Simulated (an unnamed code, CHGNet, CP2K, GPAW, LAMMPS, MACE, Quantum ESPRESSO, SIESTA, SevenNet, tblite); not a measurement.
## Finding the fault: tblite, free surface of ionic liquid triethylsulfonium Cl- with Li salt at 450 K (71 atoms)

Program: tblite 0.8.0, a calculation on a cell of 18 C, 3 S, 45 H, 4 Cl and 1 Li, with vacuum.

run.py reads:

```python
import numpy as np
from ase.io import read
from tblite.ase import TBLite

atoms = read("structure.xyz")
atoms.calc = TBLite(method="GFN3-xTB", electronic_temperature=580, accuracy=1.0, max_iterations=250, mixer_damping=0.4, verbosity=1)
energy = atoms.get_potential_energy()
forces = atoms.get_forces()
print(f"energy {energy:.6f} eV")
print("forces (eV/A)")
for i, (a, f) in enumerate(zip(atoms, forces)):
    print(f"{i:4d} {a.symbol:2s} {f[0]:10.5f} {f[1]:10.5f} {f[2]:10.5f}")
print("charges (e)")
print(np.array2string(atoms.get_charges(), precision=4, suppress_small=True, max_line_width=110, threshold=100000))
```

structure.xyz reads:

```xyz
71
Lattice="8.91343 0.00000 0.00000 0.00000 8.91343 0.00000 0.00000 0.00000 21.57117" Properties=species:S:1:pos:R:3 pbc="T T T"
C 8.74434 6.80184 1.87669
C 0.53882 7.44049 3.07907
S 1.66628 6.20250 3.81292
C 3.02834 6.08966 2.63729
C 3.80015 7.30384 2.16273
C 2.49995 7.29832 4.93635
C 2.26027 6.95916 6.34732
H 0.37499 6.51420 0.96811
H 8.06318 7.47204 1.41615
H 8.11247 6.06488 2.28050
[... 57 atom lines left out ...]
Cl 6.82813 6.53417 8.68585
Cl 5.99321 4.05320 2.77621
Cl 2.54184 2.37177 0.90966
Li 5.02192 2.17488 1.58850
```

Launch:

```sh
$ OMP_NUM_THREADS=1 python run.py > output.txt
```

What it wrote:

```text
tblite.exceptions.TBLiteValueError: Method 'GFN3-xTB' is not available for this calculator
```

The job ended after 0.5 s (1 thread of Arm Neoverse V2, shared host; peak memory 0.21 GiB).

Banners, paths, timers and routine set-up lines are dropped from the logs unmarked, and long logs keep their key lines alone; longer cuts are marked.

Q: Find the fault and mend it.

An unknown method: method GFN3-xTB. Mend: name a method that the program has, such as GFN1-xTB or GFN2-xTB.

The program stopped at the start.

[Also dropped from logs without a mark: logging warnings of Python, and SIESTA's first energy breakdown and zero terms.]

[Logs are printed without paths, hosts, clocks, repeated set-up lines and the standing remarks that a program may print on its own settings, such as how far it seeks lower states.]

[Hosts, paths, dates, database ids (printed as entryN), source tags and the programs' standing remarks are cut or masked in the printed files.]

[This study's Quantum ESPRESSO runs used version 7.5.]
